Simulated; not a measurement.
# Sr chain started as a dimerised line: one chain at several levels of theory

How many channels does the Sr chain started as a dimerised line carry, and how sure is the answer?

Calculated with an electronic-structure code; DFT PBE, plane waves, PAW; relaxation of a chain's period, in the first sound run; inputs show where later runs differ.

Report form: the programs' logs are mostly left out.

In doubt: too few empty bands were carried (steps 2, 4, 6), so the values of those runs are not to be relied on.

### 1. The structure

The cell holds 2 atoms: 2 Sr. Its edges and angles: a = 12.000 Å, b = 12.000 Å, c = 7.410 Å, α = 90.0°, β = 90.0°, γ = 90.0°. Vacuum lies along a and b. The structure's axis is c.

### 2. Relaxation of atoms and period, level PBE, cutoff 420 eV

Band widths follow the bond lengths, so the chain is relaxed first. The atoms and the third cell vector are free; the box across stays fixed as vacuum. Moments are seeded so that a magnetic state can form if it lies lower. A Fermi-Dirac smearing is set since the result may be a metal. The pressure printed is a third of the stress's trace over the whole box, vacuum included; only the stress along the axis is relaxed.

Input file input.yaml:

```yaml
crystal:
  lattice:
    - [12.0, 0.0, 0.0]
    - [0.0, 12.0, 0.0]
    - [0.0, 0.0, 7.41]
  atoms:
    - { symbol: Sr, position: [0.5, 0.5, 0.0], spin: 0.5 }
    - { symbol: Sr, position: [0.5, 0.5, 0.45], spin: 0.5 }
magnetization:
  spin_polarized: true
kpoints:
  mp_grid: { grid: [1, 1, 11] }
scf:
  occupations: { method: fermi_dirac, width: 0.05 }
hamiltonian:
  xc: pbe
relax:
  cell: { fix: [a, b, alpha, beta, gamma] }
  max_steps: 60
```

Run with:

```
$ dft run input.yaml --threads 8 --pin off --max-ram 16384MiB --backend cpu --events-out ev --progress --plain --runs-dir out
```

Run time: 21 s. Hardware: 8 threads of Arm Neoverse V2, shared host; peak memory 1.5 GiB.

Relaxation path:

```csv
step,energy less that of the first step (eV),largest force component (eV/Å),pressure (GPa),volume (Å³)
1,0.0000,0.8998,0.21,1067.04
2,-0.1353,0.5672,0.18,1083.51
3,-0.3466,0.1045,0.13,1136.17
4,-0.4703,0.0319,0.09,1188.99
5,-0.5416,0.0010,0.04,1242.34
6,-0.5633,0.0004,0.00,1295.69
7*,-0.5644,0.0004,0.00,1295.69
```

Relaxation steps marked * repeat the geometry before them on a plane-wave basis chosen anew for their cell, so energy and pressure can jump there.

The run keeps the 16 symmetry operations that it works with, so distortions that break them were not tested.

| cell as run | before | after | change |
| --- | --- | --- | --- |
| c (Å) | 7.410 | 8.998 | +21.4 % |

The atoms that moved most (Å, along periodic axes as changes of fractional coordinates times the final cell, across vacuum about the mean position):

```csv
atom,dx,dy,dz,length
Sr1,0.000,0.000,-0.225,0.225
Sr2,0.000,0.000,0.225,0.225
```

Final coordinates:

```cif
data_structure
_symmetry_space_group_name_H-M 'P 1'
_symmetry_Int_Tables_number 1
_cell_length_a 12.0000
_cell_length_b 12.0000
_cell_length_c 8.9979
_cell_angle_alpha 90.000
_cell_angle_beta 90.000
_cell_angle_gamma 90.000
_cell_volume 1295.69
loop_
_atom_site_label
_atom_site_type_symbol
_atom_site_fract_x
_atom_site_fract_y
_atom_site_fract_z
_atom_site_occupancy
Sr1 Sr 0.50000 0.50000 0.97498 1
Sr2 Sr 0.50000 0.50000 0.47502 1
```

This step gave:

* energy at zero smearing: -7085.7096 eV
* cell length along the wire: 8.998 Å

The cell's length comes to 8.998 Å with no moment. The two atoms stand evenly on a line, so the true period is half of it. That is +21 % against the start, more than a small adjustment.

The cell grew by 21.4 % in its periodic edges. First to last step the energy falls by 0.564 eV, across changes of basis; the largest move, 0.23 Å, is that of Sr1 and 1 other atom alike.

### 3. The perfect wire, level PBE, k-mesh 1×1×9

This step: DFT PBE, plane waves, PAW; channels and complex bands of a perfect chain.

At the relaxed period the Bloch states of the perfect chain are found at each energy: those that move forward count the open channels, and those that decay describe how a disturbance dies away inside the wire itself. An energy step of 0.035 eV is under the 0.039 eV that the program asks for its thermal average at 300 K.

Input file input.yaml:

```yaml
crystal:
  lattice:
    - [12.0, 0.0, 0.0]
    - [0.0, 12.0, 0.0]
    - [0.0, 0.0, 8.997874001]
  atoms:
    - { symbol: Sr, position: [0.5, 0.5, 0.974978257] }
    - { symbol: Sr, position: [0.5, 0.5, 0.475021743] }
kpoints:
  mp_grid: { grid: [1, 1, 9] }
  band_path: { path: ["Γ", Z], npoints: 60 }
scf:
  occupations: { method: fermi_dirac, width: 0.05 }
hamiltonian:
  xc: pbe
output:
  transmission:
    e_range: [-2, 2]
    de: 0.035
    kmesh: [1, 1]
    reduced_basis: true
    leads: [[0, 0]]
  dos: { projected: true, e_range: [-6, 4] }
  write_potential: true
  write_density: true
  volumetric_format: npy
  elf: true
```

Run time: 3.1 min. Hardware: 8 threads; peak memory 1.9 GiB; 18 min of CPU time.

Numbers from this step:

```yaml
energy_at_zero_smearing: -7085.7091 eV
channels_at_the_energy_nearest_the_fermi_level_one_spin: 0
conductance_of_the_lead_as_this_run_defines_it: 0.002394 G₀
slowest_decay_in_the_lead_at_the_energy_nearest_the_fermi_level: 0.0385 Å⁻¹
band_gap: 0.3477 eV
```

The open channels of the lead, one spin by energy, zero at the Fermi level:

```
energy (eV)  open channels of the lead, one spin
      -2.00                                    1
      -1.90                                    1
      -1.79                                    1
      -1.69                                    1
      -1.58                                    1
      -1.48                                    1
      -1.37                                    1
      -1.23                                    1
      -1.12                                    1
      -1.02                                    1
      -0.92                                    1
      -0.81                                    1
      -0.70                                    1
      -0.60                                    1
      -0.49                                    1
      -0.39                                    1
      -0.28                                    1
      -0.18                                    1
      -0.07                                    0
      -0.01                                    0
       0.07                                    0
       0.17                                    0
       0.28                                    1
       0.38                                    1
       0.48                                    1
       0.59                                    2
       0.69                                    2
       0.80                                    0
       0.91                                    2
       1.01                                    2
       1.11                                    2
       1.22                                    2
       1.36                                    0
       1.47                                    0
       1.57                                    0
       1.68                                    0
       1.78                                    0
       1.89                                    1
       1.99                                    5
```

The slowest values at each energy, most degenerate partners merged, listed up to 1.5 1/Å. Im kz of the slowest decaying states against energy, zero at the Fermi level:

| energy (eV) | decay 1 (Å⁻¹) | decay 2 (Å⁻¹) | decay 3 (Å⁻¹) | decay 4 (Å⁻¹) |
| --- | --- | --- | --- | --- |
| -2.000 | 0.782 | 0.839 | 0.933 | 0.953 |
| -1.790 | 0.750 | 0.811 | 0.900 | 0.922 |
| -1.615 | 0.722 | 0.787 | 0.872 | 0.894 |
| -1.405 | 0.687 | 0.757 | 0.836 | 0.860 |
| -1.195 | 0.650 | 0.724 | 0.798 | 0.824 |
| -0.985 | 0.611 | 0.689 | 0.757 | 0.786 |
| -0.810 | 0.577 | 0.657 | 0.721 | 0.753 |
| -0.600 | 0.533 | 0.615 | 0.674 | 0.709 |
| -0.390 | 0.484 | 0.566 | 0.621 | 0.662 |
| -0.215 | 0.438 | 0.520 | 0.572 | 0.619 |
| -0.005 | 0.0385 | 0.375 | 0.451 | 0.501 |
| 0.205 | 0.294 | 0.351 | 0.404 | 0.495 |
| 0.415 | 0.166 | 0.184 | 0.412 | 0.439 |
| 0.590 | 0.254 | 0.320 | 0.352 | 0.622 |
| 0.800 | 0.0360 | 0.114 | 0.177 | 0.320 |
| 1.010 | 0.147 | 0.332 | 0.518 | 0.690 |
| 1.185 | 0.182 | 0.324 | 0.466 | 0.650 |
| 1.395 | 0.135 | 0.138 | 0.205 | 0.299 |
| 1.605 | 0.218 | 0.252 | 0.265 | 0.269 |
| 1.815 | 0.143 | 0.164 | 0.224 | 0.329 |

The electronic bands at the labelled points (eV, zero at the Fermi level):

```
  point  band 9  band 10  band 11  band 12  band 13  band 14
      Γ   -2.12    -0.17     0.18     0.41     0.41     0.45
halfway   -1.96    -0.81     0.44     0.44     0.47     0.47
      Z   -1.50    -1.50     0.48     0.48     0.48     0.48
```

Electrostatic potential energy in the ca plane at fractional y = 0.500, with atoms of Sr within 0.2 Å of it. With pseudopotentials it is smooth inside the atoms' cores, unlike the true potential.

Ten even steps from '_' (-54 eV) to '@' (1 eV), each cell a mean:
```
@@@@@@@@@@@@@@@@@@@@@@@@@@@@@@@@@@@@@@@@@@@@@@@@@@
@@@@@@@@@@@@@@@@@@@@@@@@@@@@@@@@@@@@@@@@@@@@@@@@@@
@@@@@@@@@@@@@@@@@@@@@@@@@@@@@@@@@@@@@@@@@@@@@@@@@@
@@@@@@@@@@@@@@@@@@@@@@@@@@@@@@@@@@@@@@@@@@@@@@@@@@
@@@@@@@@@@@@@@@@@@@@@@@@@@@@@@@@@@@@@@@@@@@@@@@@@@
@@@@@@@@@@@@@@@@@@@@@@@@@@@@@@@@@@@@@@@@@@@@@@@@@@
@@@@@@@@@@@@@@@@@@@@@@@@@@@@@@@@@@@@@@@@@@@@@@@@@@
@@@@@@@@@@@@@@@@@@@@@@@@@@@@@@@@@@@@@@@@@@@@@@@@@@
@@@@@@@@@@@@@@@@@@@@@@@@@@@@@@@@@@@@@@@@@@@@@@@@@@
##%%@@@@@@@@@@@@@@%%%%####%%%%@@@@@@@@@@@@@@%%####
::++##@@@@@@@@@@%%##==....--**%%@@@@@@@@@@%%**::..
__..**%%@@@@@@@@%%**________==%%@@@@@@@@@@##--____
__::##%%@@@@@@@@%%**..______++%%@@@@@@@@@@##==____
==**%%@@@@@@@@@@@@%%**====++##%%@@@@@@@@@@%%##++==
%%%%@@@@@@@@@@@@@@@@%%%%%%%%@@@@@@@@@@@@@@@@@@%%%%
@@@@@@@@@@@@@@@@@@@@@@@@@@@@@@@@@@@@@@@@@@@@@@@@@@
@@@@@@@@@@@@@@@@@@@@@@@@@@@@@@@@@@@@@@@@@@@@@@@@@@
@@@@@@@@@@@@@@@@@@@@@@@@@@@@@@@@@@@@@@@@@@@@@@@@@@
@@@@@@@@@@@@@@@@@@@@@@@@@@@@@@@@@@@@@@@@@@@@@@@@@@
@@@@@@@@@@@@@@@@@@@@@@@@@@@@@@@@@@@@@@@@@@@@@@@@@@
@@@@@@@@@@@@@@@@@@@@@@@@@@@@@@@@@@@@@@@@@@@@@@@@@@
@@@@@@@@@@@@@@@@@@@@@@@@@@@@@@@@@@@@@@@@@@@@@@@@@@
@@@@@@@@@@@@@@@@@@@@@@@@@@@@@@@@@@@@@@@@@@@@@@@@@@
@@@@@@@@@@@@@@@@@@@@@@@@@@@@@@@@@@@@@@@@@@@@@@@@@@
```
Columns run along c (9.0 Å; values clipped at the 3rd and 97th percentile), rows up along a (12.0 Å). Atoms in or near the plane, at fractional coordinates: Sr at (0.97, 0.50), Sr at (0.48, 0.50).

ELF in the ca plane at fractional y = 0.500, with atoms of Sr within 0.2 Å of it. It is the smooth field of the valence electrons, not physical close to the nuclei.

Ten even steps from '_' (0.00) to '@' (0.87), each cell a mean:
```
__________________________________________________
__________________________________________________
__________________________________________________
..____________________....____________________....
--::..____________..::------..____________..::----
**++--..______..::--++**##**==::..______..::==**##
%%##++==::::::::==**##%%%%%%**==--::::::--++##%%%%
********++====++******++++******++++==++++******++
....--++########++::........::==**######**--::....
==::..::**@@@@**::..--++++--....==%%@@%%--....==++
@@%%--..++@@@@==..==@@@@@@@@**..::%%@@##..::##@@@@
++@@**..==@@%%--::##@@==--%%@@--::##@@**..==@@##::
##@@++..==@@%%--..##@@****@@%%::::##@@**..==@@%%++
%%**::..++@@@@==..::##@@@@%%==..--%%@@##::..++%%@@
::....--##%%%%**--....::::....::++%%@@%%==::....::
::--==**********++==--::::::--++**********++--::::
####**++==----==++**##########**==------++**######
%%**++--......::--++##%%%%##**--::......::==**##%%
++==::..________..::==++++==--..__________..--++++
::..________________..::::::..______________..::::
__________________________________________________
__________________________________________________
__________________________________________________
__________________________________________________
```
Columns run along c (9.0 Å), rows up along a (12.0 Å). Atoms in or near the plane, at fractional coordinates: Sr at (0.97, 0.50), Sr at (0.48, 0.50).

Valence density in the ca plane at fractional y = 0.500, with atoms of Sr within 0.2 Å of it. It is the smooth field of the valence electrons, not physical close to the nuclei.

Ten steps, logarithmic in the rise over the least value, from '0' (0.0 e/Å³) to '9' (2.5 e/Å³), each cell a mean:
```
0000000000000000000000000
0000000000000000000000000
0000000000000000000000000
0000000000000000000000000
0000000000000000000000000
0000000000000000000000000
0000000000000000000000000
1000000000011100000000011
2111111111122111111111122
5322111122455432111112345
9753222235899863222224689
9963222247999984222235899
9863222236999974222235899
7642222224688753222223578
3221111112233321111111233
1111100111111111110111111
0000000000000000000000000
0000000000000000000000000
0000000000000000000000000
0000000000000000000000000
0000000000000000000000000
0000000000000000000000000
0000000000000000000000000
0000000000000000000000000
```
Columns run along c (9.0 Å), rows up along a (12.0 Å). Atoms in or near the plane, at fractional coordinates: Sr at (0.97, 0.50), Sr at (0.48, 0.50).

By hand: the program gives 1.2883 × 10^11 S/m² over the cell's cross-section of 144.00 Å² = 1.440 × 10^-18 m², so one cell conducts 1.855 × 10^-7 S. Divided by G0 = 2e²/h = 7.748 × 10^-5 S this is 0.00239 G0, a resistance of 5390 kΩ.

At the computed energy nearest the Fermi level there are 0 channels a spin, and the thermal average gives 0.00239 G₀; the gap is 0.35 eV.

### 4. Relaxation of atoms and period

This step: DFT PBEsol, plane waves, PAW; relaxation of a chain's period.

The relaxation is repeated under another functional. PBEsol weakens PBE's gradient terms and usually lands between LDA and PBE.

Input file input.yaml:

```yaml
crystal:
  lattice:
    - [12.0, 0.0, 0.0]
    - [0.0, 12.0, 0.0]
    - [0.0, 0.0, 7.41]
  atoms:
    - { symbol: Sr, position: [0.5, 0.5, 0.0], spin: 0.5 }
    - { symbol: Sr, position: [0.5, 0.5, 0.45], spin: 0.5 }
magnetization:
  spin_polarized: true
kpoints:
  mp_grid: { grid: [1, 1, 11] }
scf:
  occupations: { method: fermi_dirac, width: 0.05 }
hamiltonian:
  xc: pbesol
relax:
  cell: { fix: [a, b, alpha, beta, gamma] }
  max_steps: 60
```

Run time: 21 s. Hardware: 8 threads; peak memory 1.5 GiB; 2.6 min of CPU time.

The steps of the relaxation:

```csv
step,energy less that of the first step (eV),largest force component (eV/Å),pressure (GPa),volume (Å³)
1,0.0000,0.8728,0.18,1067.04
2,-0.1185,0.5497,0.16,1081.03
3,-0.3122,0.0841,0.11,1133.68
4,-0.4199,0.0258,0.08,1187.03
5,-0.4775,0.0039,0.03,1240.38
6,-0.4891,0.0072,-0.01,1282.56
7*,-0.4900,0.0071,-0.01,1282.56
```

Relaxation steps marked * repeat the geometry before them on a plane-wave basis chosen anew for their cell, so energy and pressure can jump there.

Forces are held to the 16 operations that the run works with; a distortion that breaks them can't arise in this run.

```
cell as run  before  after   change
      c (Å)   7.410  8.907  +20.2 %
```

The atoms that moved most (Å, along periodic axes as changes of fractional coordinates times the final cell, across vacuum about the mean position):

```csv
atom,dx,dy,dz,length
Sr1,0.000,0.000,-0.219,0.219
Sr2,0.000,0.000,0.219,0.219
```

The relaxed structure:

```xyz
2
Lattice="12.0000 0.0000 0.0000 0.0000 12.0000 0.0000 0.0000 0.0000 8.9067" Properties=species:S:1:pos:R:3
Sr    6.0000    6.0000   -0.2192
Sr    6.0000    6.0000    4.2273
```

The cell's length comes to 8.907 Å, -1.0 % against the first run, with no moment. The two atoms stand evenly on a line, so the true period is half of it. That is +20 % against the start, more than a small adjustment.

### 5. Bands of the perfect wire, level PBEsol, k-mesh 1×1×9

This step: DFT PBEsol, plane waves, PAW; channels and complex bands of a perfect chain.

The channels are counted again under PBEsol, at the period that it gave.

Input file input.yaml:

```yaml
crystal:
  lattice:
    - [12.0, 0.0, 0.0]
    - [0.0, 12.0, 0.0]
    - [0.0, 0.0, 8.9066834934]
  atoms:
    - { symbol: Sr, position: [0.5, 0.5, 0.975384447] }
    - { symbol: Sr, position: [0.5, 0.5, 0.474615553] }
kpoints:
  mp_grid: { grid: [1, 1, 9] }
  band_path: { path: ["Γ", Z], npoints: 60 }
scf:
  occupations: { method: fermi_dirac, width: 0.05 }
hamiltonian:
  xc: pbesol
output:
  transmission:
    e_range: [-2, 2]
    de: 0.035
    kmesh: [1, 1]
    reduced_basis: true
    leads: [[0, 0]]
  dos: { projected: true, e_range: [-6, 4] }
```

Wall time 3.1 min (8 threads); peak memory 1.8 GiB.

At the computed energy nearest the Fermi level there are 0 channels a spin, and the thermal average gives 0.00271 G₀; the gap is 0.34 eV.

For the conductance of the lead as this run defines it, step 3 gave 0.00239 G₀; this run, with PBEsol and another cell, gives 0.00271 G₀ (+13 %).

### 6. The relaxed wire

This step: DFT LDA, plane waves, PAW; relaxation of a chain's period.

The relaxation is repeated under another functional. LDA has no gradient terms and tends to overbind, so it marks the short end of the likely bond lengths.

Input file input.yaml:

```yaml
crystal:
  lattice:
    - [12.0, 0.0, 0.0]
    - [0.0, 12.0, 0.0]
    - [0.0, 0.0, 7.41]
  atoms:
    - { symbol: Sr, position: [0.5, 0.5, 0.0], spin: 0.5 }
    - { symbol: Sr, position: [0.5, 0.5, 0.45], spin: 0.5 }
magnetization:
  spin_polarized: true
kpoints:
  mp_grid: { grid: [1, 1, 11] }
scf:
  occupations: { method: fermi_dirac, width: 0.05 }
hamiltonian:
  xc: lda
relax:
  cell: { fix: [a, b, alpha, beta, gamma] }
  max_steps: 60
```

Elapsed: 18 s, on 8 threads; peak memory 1.3 GiB; 2.3 min of CPU time.

Step by step:

```csv
step,energy less that of the first step (eV),largest force component (eV/Å),pressure (GPa),volume (Å³)
1,0.0000,0.8902,0.17,1067.04
2,-0.1122,0.5752,0.15,1078.48
3,-0.3082,0.0369,0.11,1130.76
4,-0.4042,0.0303,0.07,1184.11
5,-0.4542,0.0017,0.02,1237.46
6,-0.4603,0.0004,0.00,1258.45
7,-0.4608,0.0005,0.00,1266.19
8*,-0.4617,0.0005,0.00,1266.19
```

Relaxation steps marked * repeat the geometry before them on a plane-wave basis chosen anew for their cell, so energy and pressure can jump there.

Forces are held to the 16 operations that the run works with; a distortion that breaks them can't arise in this run.

| cell as run | before | after | change |
| --- | --- | --- | --- |
| c (Å) | 7.410 | 8.793 | +18.7 % |

The atoms that moved most (Å, along periodic axes as changes of fractional coordinates times the final cell, across vacuum about the mean position):

```csv
atom,dx,dy,dz,length
Sr1,0.000,0.000,-0.220,0.220
Sr2,0.000,0.000,0.220,0.220
```

The relaxed structure:

```cif
data_structure
_symmetry_space_group_name_H-M 'P 1'
_symmetry_Int_Tables_number 1
_cell_length_a 12.0000
_cell_length_b 12.0000
_cell_length_c 8.7930
_cell_angle_alpha 90.000
_cell_angle_beta 90.000
_cell_angle_gamma 90.000
_cell_volume 1266.19
loop_
_atom_site_label
_atom_site_type_symbol
_atom_site_fract_x
_atom_site_fract_y
_atom_site_fract_z
_atom_site_occupancy
Sr1 Sr 0.50000 0.50000 0.97503 1
Sr2 Sr 0.50000 0.50000 0.47497 1
```

The cell's length comes to 8.793 Å, -2.3 % against the first run, with no moment. The two atoms stand evenly on a line, so the true period is half of it. That is +19 % against the start, more than a small adjustment.

[end of part 1 of 2]

[Logs are printed without paths, hosts, clocks, repeated set-up lines and the standing remarks that a program may print on its own settings, such as how far it seeks lower states.]

[Hosts, paths, dates, database ids (printed as entryN), source tags and the programs' standing remarks are cut or masked in the printed files.]
